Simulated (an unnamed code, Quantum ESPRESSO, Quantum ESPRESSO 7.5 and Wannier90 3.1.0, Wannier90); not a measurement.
# zigzag In chain, bond 2.95 Å, width 1.2 Å: Wannier functions and conductance

How many channels does the wire offer, and does a small Wannier basis get them right? The wire: zigzag In chain, bond 2.95 Å, width 1.2 Å.

Program: Quantum ESPRESSO 7.5 and Wannier90 3.1.0. Level of theory: plane-wave DFT, PBE, GBRV ultrasoft pseudopotentials (cross-check by the unnamed code with PAW datasets). Results are calculated unless marked as measured.

## (1) Starting point

The cell holds 2 atoms: 2 In. Its edges and angles: a = 9.000 Å, b = 8.000 Å, c = 5.390 Å, α = 90.0°, β = 90.0°, γ = 90.0°. Vacuum lies along a and b. The structure's axis is c.

## (2) SCF with pw.x

scf.in

```
&control
  prefix = 'scf'
  outdir = './out'
  pseudo_dir = './pseudo'
  calculation = 'scf'
  tprnfor = .true.
/
&system
  ibrav = 0
  nat = 2
  ntyp = 1
  ecutwfc = 34
  ecutrho = 170
  occupations = 'smearing'
  smearing = 'mv'
  degauss = 0.005
/
&electrons
  conv_thr = 1e-07
  mixing_beta = 0.4
  electron_maxstep = 120
  mixing_mode = 'local-TF'
/
ATOMIC_SPECIES
  In  114.8180  in_pbe_v1.4.uspp.F.UPF
CELL_PARAMETERS angstrom
  9.00000000000000 0.00000000000000 0.00000000000000
  0.00000000000000 8.00000000000000 0.00000000000000
  0.00000000000000 0.00000000000000 5.38980519128475
ATOMIC_POSITIONS crystal
  In  -0.066666666700 0.000000000000 0.000000000000
  In  0.066666666700 0.000000000000 0.500000000000
K_POINTS automatic
  1 1 12 0 0 0
```

Launch:

```bash
$ OMP_NUM_THREADS=1 mpirun -n 2 pw.x -nk 1 -in scf.in > scf.out
```

Log:

```text
Program PWSCF v.7.5 starts
[citation notice left out]

     Parallel version (MPI & OpenMP), running on       2 processor cores
     Number of MPI processes:                 2
     Threads/MPI process:                     1

     MPI processes distributed on     1 nodes
[...]
Current dimensions of program PWSCF are:
     Max number of different atomic species (ntypx) = 10
     Max number of k-points (npk) =  40000
     Max angular momentum in pseudopotentials (lmaxx) =  4
     Message from routine setup:
     using ibrav=0 with symmetry is DISCOURAGED, use correct ibrav instead

     R & G space division:  proc/nbgrp/npool/nimage =       2
     Subspace diagonalization in iterative solution of the eigenvalue problem:
     a serial algorithm will be used

     Parallelization info
     --------------------
     sticks:   dense  smooth     PW     G-vecs:    dense   smooth      PW
     Min        1744    1393    384                48993    35077    5129
     Max        1745    1394    385                48994    35078    5130
     Sum        3489    2787    769                97987    70155   10259

     Using Slab Decomposition

     bravais-lattice index     =            0
     lattice parameter (alat)  =      17.0075  a.u.
     unit-cell volume          =    2618.7990 (a.u.)^3
     number of atoms/cell      =            2
     number of atomic types    =            1
     number of electrons       =        26.00
     number of Kohn-Sham states=           17
     kinetic-energy cutoff     =      34.0000  Ry
     charge density cutoff     =     170.0000  Ry
     scf convergence threshold =      1.0E-07
     mixing beta               =       0.4000
     number of iterations used =            8  local-TF  mixing
     Exchange-correlation=  SLA  PW   PBX  PBC
                           (   1   4   3   4   0   0   0)

     celldm(1)=  17.007535  celldm(2)=   0.000000  celldm(3)=   0.000000
     celldm(4)=   0.000000  celldm(5)=   0.000000  celldm(6)=   0.000000

     crystal axes: (cart. coord. in units of alat)
               a(1) = (   1.000000   0.000000   0.000000 )
               a(2) = (   0.000000   0.888889   0.000000 )
               a(3) = (   0.000000   0.000000   0.598867 )

     reciprocal axes: (cart. coord. in units 2 pi/alat)
               b(1) = (  1.000000  0.000000  0.000000 )
               b(2) = (  0.000000  1.125000  0.000000 )
               b(3) = (  0.000000  0.000000  1.669819 )

     PseudoPot. # 1 for In read from file:
     ./pseudo/in_pbe_v1.4.uspp.F.UPF
     Pseudo is Ultrasoft + core correction, Zval = 13.0
     Generated by new atomic code, or converted to UPF format
     Using radial grid of  889 points,  6 beta functions with:
                l(1) =   0
                l(2) =   0
                l(3) =   1
                l(4) =   1
                l(5) =   2
                l(6) =   2
     Q(r) pseudized with  6 coefficients,  rinner =    1.400   1.400   1.400
                                                       1.400   1.400

     atomic species   valence    mass     pseudopotential
     In               13.00   114.81800     In( 1.00)

      8 Sym. Ops., with inversion, found ( 4 have fractional translation)

   Cartesian axes

     site n.     atom                  positions (alat units)
         1        In     tau(   1) = (  -0.0666667   0.0000000   0.0000000  )
         2        In     tau(   2) = (   0.0666667   0.0000000   0.2994336  )

     number of k points=     7  Marzari-Vanderbilt smearing, width (Ry)=  0.0050
                       cart. coord. in units 2pi/alat
        k(    1) = (   0.0000000   0.0000000   0.0000000), wk =   0.1666667
        k(    2) = (   0.0000000   0.0000000   0.1391516), wk =   0.3333333
        k(    3) = (   0.0000000   0.0000000   0.2783032), wk =   0.3333333
        k(    4) = (   0.0000000   0.0000000   0.4174548), wk =   0.3333333
        k(    5) = (   0.0000000   0.0000000   0.5566064), wk =   0.3333333
        k(    6) = (   0.0000000   0.0000000   0.6957580), wk =   0.3333333
        k(    7) = (   0.0000000   0.0000000  -0.8349096), wk =   0.1666667

     Dense  grid:    97987 G-vectors     FFT dimensions: (  72,  64,  48)

     Smooth grid:    70155 G-vectors     FFT dimensions: (  64,  60,  40)

     Estimated max dynamical RAM per process >     182.83 MB

     Estimated total dynamical RAM >     365.67 MB

     Check: negative core charge=   -0.000001

     Initial potential from superposition of free atoms

     starting charge      23.0000, renormalised to      26.0000

     negative rho (up, down):  3.631E-03 0.000E+00
     Starting wfcs are   18 randomized atomic wfcs

     total cpu time spent up to now is        0.7 secs

     per-process dynamical memory:    39.1 Mb

     Self-consistent Calculation

     iteration #  1     ecut=    34.00 Ry     beta= 0.40
     Davidson diagonalization with overlap
     ethr =  1.00E-02,  avg # of iterations =  8.0

     negative rho (up, down):  8.158E-02 0.000E+00

     total cpu time spent up to now is        2.3 secs

     total energy              =    -267.41137935 Ry
     estimated scf accuracy    <      11.32392676 Ry

     iteration #  2     ecut=    34.00 Ry     beta= 0.40
[...]
negative rho (up, down):  1.054E-01 0.000E+00

[...]
total energy              =    -266.32525928 Ry
     estimated scf accuracy    <       3.65616181 Ry

     iteration #  3     ecut=    34.00 Ry     beta= 0.40
[...]
negative rho (up, down):  1.102E-01 0.000E+00

[...]
total energy              =    -266.77300130 Ry
     estimated scf accuracy    <       0.26571714 Ry

     iteration #  4     ecut=    34.00 Ry     beta= 0.40
[...]
negative rho (up, down):  8.849E-02 0.000E+00

[...]
total energy              =    -266.78503720 Ry
     estimated scf accuracy    <       0.05743984 Ry

     iteration #  5     ecut=    34.00 Ry     beta= 0.40
[...]
negative rho (up, down):  6.917E-02 0.000E+00

[...]
total energy              =    -266.79112697 Ry
     estimated scf accuracy    <       0.00422895 Ry

     iteration #  6     ecut=    34.00 Ry     beta= 0.40
[...]
negative rho (up, down):  2.003E-02 0.000E+00

[...]
total energy              =    -266.78856226 Ry
     estimated scf accuracy    <       0.00226320 Ry

     iteration #  7     ecut=    34.00 Ry     beta= 0.40
[...]
negative rho (up, down):  1.571E-02 0.000E+00

[...]
total energy              =    -266.78870359 Ry
     estimated scf accuracy    <       0.00023881 Ry

     iteration #  8     ecut=    34.00 Ry     beta= 0.40
[...]
negative rho (up, down):  8.618E-03 0.000E+00

[...]
total energy              =    -266.78860261 Ry
     estimated scf accuracy    <       0.00024349 Ry

     iteration #  9     ecut=    34.00 Ry     beta= 0.40
[...]
negative rho (up, down):  3.603E-03 0.000E+00

[...]
total energy              =    -266.78848302 Ry
     estimated scf accuracy    <       0.00014581 Ry

     iteration # 10     ecut=    34.00 Ry     beta= 0.40
[...]
negative rho (up, down):  3.004E-03 0.000E+00

[...]
total energy              =    -266.78851238 Ry
     estimated scf accuracy    <       0.00000308 Ry

     iteration # 11     ecut=    34.00 Ry     beta= 0.40
[...]
negative rho (up, down):  2.280E-03 0.000E+00

[...]
total energy              =    -266.78851320 Ry
     estimated scf accuracy    <       0.00000150 Ry

     iteration # 12     ecut=    34.00 Ry     beta= 0.40
[...]
negative rho (up, down):  2.243E-03 0.000E+00

[...]
End of self-consistent calculation

          k = 0.0000 0.0000 0.0000 (  8773 PWs)   bands (ev):

   -16.4834 -16.3913 -16.3549 -16.3547 -16.3402 -16.3356 -16.2660 -16.1538
   -16.1363 -16.0868  -7.8871  -3.9000  -1.9942  -1.6983  -0.4209   0.2228
     1.3021

          k = 0.0000 0.0000 0.1392 (  8759 PWs)   bands (ev):

   -16.4847 -16.3921 -16.3678 -16.3559 -16.3379 -16.3309 -16.2801 -16.1394
   -16.1353 -16.0770  -7.8510  -4.0635  -2.0568  -1.6604  -0.0874   0.2237
     1.2822

          k = 0.0000 0.0000 0.2783 (  8765 PWs)   bands (ev):

   -16.4884 -16.3953 -16.3933 -16.3588 -16.3375 -16.3183 -16.3054 -16.1486
   -16.0975 -16.0534  -7.7423  -4.4862  -2.0822  -1.5474   0.1914   0.6796
     1.2095

          k = 0.0000 0.0000 0.4175 (  8741 PWs)   bands (ev):

   -16.4938 -16.4267 -16.3933 -16.3634 -16.3395 -16.3264 -16.3001 -16.1632
   -16.0577 -16.0260  -7.5606  -5.0275  -1.9813  -1.3610   0.0221   0.9018
     1.1617

          k = 0.0000 0.0000 0.5566 (  8737 PWs)   bands (ev):

   -16.4984 -16.4557 -16.3912 -16.3692 -16.3424 -16.3395 -16.2781 -16.1824
   -16.0237 -16.0031  -7.3053  -5.5851  -1.7751  -1.1044  -0.3190   0.4696
     1.2733

          k = 0.0000 0.0000 0.6958 (  8761 PWs)   bands (ev):

   -16.4991 -16.4784 -16.3873 -16.3755 -16.3457 -16.3453 -16.2540 -16.2048
   -15.9997 -15.9895  -6.9766  -6.1089  -1.4862  -0.7825  -0.7301   0.0217
     1.5295

[...]
the Fermi energy is    -1.6111 ev

!    total energy              =    -266.78851362 Ry
     estimated scf accuracy    <       0.00000003 Ry
     smearing contrib. (-TS)   =       0.00013574 Ry
     internal energy E=F+TS    =    -266.78864936 Ry

     The total energy is F=E-TS. E is the sum of the following terms:
     one-electron contribution =    -310.23163418 Ry
     hartree contribution      =     165.58485559 Ry
     xc contribution           =     -75.27295208 Ry
     ewald contribution        =     -46.86891870 Ry

     convergence has been achieved in  12 iterations

     negative rho (up, down):  2.243E-03 0.000E+00

     Forces acting on atoms (cartesian axes, Ry/au):

     atom    1 type  1   force =     0.00792906    0.00000000    0.00000000
     atom    2 type  1   force =    -0.00792906    0.00000000    0.00000000

     Total force =     0.011213     Total SCF correction =     0.000289

[...]
=------------------------------------------------------------------------------=
   JOB DONE.
=------------------------------------------------------------------------------=
```

Run time: 17 s. Hardware: 2 MPI ranks of Arm Neoverse V1, shared host; peak memory 0.44 GiB.

Numbers from this step:

* free energy: -3629.8426 eV
* Fermi energy: -1.611 eV

The program's own clock; routines nest. Time by routine:

```tsv
routine	wall time (s)	calls
PWSCF	16.39	1
electrons	15.4	1
c_bands	7.53	12
cegterg	7.24	84
h_psi	5.81	400
fftw	5.57	9392
vloc_psi	5.18	400
sum_band	3.27	12
mix_rho	2.18	12
newd	2.1	13
ffts	1.18	1366
init_run	0.59	1
v_of_rho	0.49	13
calbec	0.45	512
```

The run needed 12 iterations to bring the estimated error under 1e-07 Ry; the largest force on any atom, held or free, is 0.20 eV/Å.

## (3) Full uniform mesh without symmetry

Wannier90 needs the states on a whole uniform mesh, listed point by point, without symmetry.

nscf.in is the input of step 2 with these lines changed:

```diff
@@ -1,7 +1,6 @@
 &control
-  prefix = 'scf'
+  prefix = 'nscf'
   outdir = './out'
   pseudo_dir = './pseudo'
-  calculation = 'scf'
-  tprnfor = .true.
+  calculation = 'nscf'
 /
@@ -16,5 +15,8 @@
   degauss = 0.005
+  nosym = .true.
+  noinv = .true.
+  nbnd = 27
 /
 &electrons
-  conv_thr = 1e-07
+  conv_thr = 1e-09
   mixing_beta = 0.4
@@ -22,2 +24,3 @@
   mixing_mode = 'local-TF'
+  diago_full_acc = .true.
 /
@@ -32,3 +35,9 @@
   In  0.066666666700 0.000000000000 0.500000000000
-K_POINTS automatic
-  1 1 12 0 0 0
+K_POINTS crystal
+6
+  0.0000000000 0.0000000000 0.0000000000 0.1666666667
+  0.0000000000 0.0000000000 0.1666666667 0.1666666667
+  0.0000000000 0.0000000000 0.3333333333 0.1666666667
+  0.0000000000 0.0000000000 0.5000000000 0.1666666667
+  0.0000000000 0.0000000000 0.6666666667 0.1666666667
+  0.0000000000 0.0000000000 0.8333333333 0.1666666667
```

Launch:

```bash
$ cp -r out/scf.save out/nscf.save
$ cp out/scf.xml out/nscf.xml
$ OMP_NUM_THREADS=1 mpirun -n 2 pw.x -nk 1 -in nscf.in > nscf.out
```

Log:

```text
[banner, memory and clock lines left out]
Program PWSCF v.7.5 starts
[citation notice left out]

[...]
bravais-lattice index     =            0
     lattice parameter (alat)  =      17.0075  a.u.
     unit-cell volume          =    2618.7990 (a.u.)^3
     number of atoms/cell      =            2
     number of atomic types    =            1
     number of electrons       =        26.00
     number of Kohn-Sham states=           27
     kinetic-energy cutoff     =      34.0000  Ry
     charge density cutoff     =     170.0000  Ry
     Exchange-correlation=  SLA  PW   PBX  PBC
                           (   1   4   3   4   0   0   0)

[...]
PseudoPot. # 1 for In read from file:
     ./pseudo/in_pbe_v1.4.uspp.F.UPF
     Pseudo is Ultrasoft + core correction, Zval = 13.0
     Generated by new atomic code, or converted to UPF format
     Using radial grid of  889 points,  6 beta functions with:
                l(1) =   0
                l(2) =   0
                l(3) =   1
                l(4) =   1
                l(5) =   2
                l(6) =   2
     Q(r) pseudized with  6 coefficients,  rinner =    1.400   1.400   1.400
                                                       1.400   1.400

     atomic species   valence    mass     pseudopotential
     In               13.00   114.81800     In( 1.00)

     No symmetry found

[...]
number of k points=     6  Marzari-Vanderbilt smearing, width (Ry)=  0.0050
[...]
Dense  grid:    97987 G-vectors     FFT dimensions: (  72,  64,  45)

     Smooth grid:    70155 G-vectors     FFT dimensions: (  64,  60,  40)

     Check: negative core charge=   -0.000001

     The potential is recalculated from file :
     ./out/nscf.save/charge-density

     negative rho (up, down):  2.242E-03 0.000E+00
     Starting wfcs are   18 randomized atomic wfcs +    9 random wfcs

     Band Structure Calculation
     Davidson diagonalization with overlap

     ethr =  3.85E-12,  avg # of iterations = 65.3

     End of band structure calculation

          k = 0.0000 0.0000 0.0000 (  8773 PWs)   bands (ev):

   -16.4839 -16.3918 -16.3554 -16.3551 -16.3406 -16.3361 -16.2664 -16.1542
   -16.1367 -16.0872  -7.8880  -3.9006  -1.9951  -1.6991  -0.4217   0.2216
     1.3012   1.5456   2.5457   3.1223   3.4793   3.7370   3.9290   4.0393
     5.2063   5.5424   5.7309

          k = 0.0000 0.0000 0.2783 (  8765 PWs)   bands (ev):

   -16.4889 -16.3957 -16.3938 -16.3593 -16.3380 -16.3188 -16.3058 -16.1491
   -16.0979 -16.0538  -7.7432  -4.4869  -2.0829  -1.5482   0.1903   0.6787
     1.2084   1.2563   2.2061   3.2573   3.5861   3.6224   3.6584   4.1578
     4.8093   5.3109   5.7453

[...]
the Fermi energy is    -1.6541 ev
     (compare with:    -1.6111 eV, computed in scf)

[...]
```

Run time: 12 s. Hardware: 2 MPI ranks; peak memory 0.18 GiB.

Read from the output:

| Property | Result |
| --- | --- |
| Fermi energy | -1.654 eV |

The program's own clock; routines nest. Time by routine:

```tsv
routine	wall time (s)	calls
PWSCF	11.05	1
electrons	10.62	1
c_bands	10.62	1
cegterg	10.31	23
h_psi	7.05	421
vloc_psi	6.31	421
fftw	5.78	9596
h_psi:calbec	0.36	421
calbec	0.36	421
add_vuspsi	0.35	421
s_psi	0.34	421
init_run	0.33	1
cdiaghg	0.3	398
newd	0.16	1
```

(Continued in part 2 of 5.)

[Logs are printed without paths, hosts, clocks, repeated set-up lines and the standing remarks that a program may print on its own settings, such as how far it seeks lower states.]

[Hosts, paths, dates, database ids (printed as entryN), source tags and the programs' standing remarks are cut or masked in the printed files.]

[Maps of the electrostatic potential energy from the unnamed code leave out the sawtooth potential of an applied field or a dipole correction, so their vacuum need not be flat; planar profiles and work functions include it.]
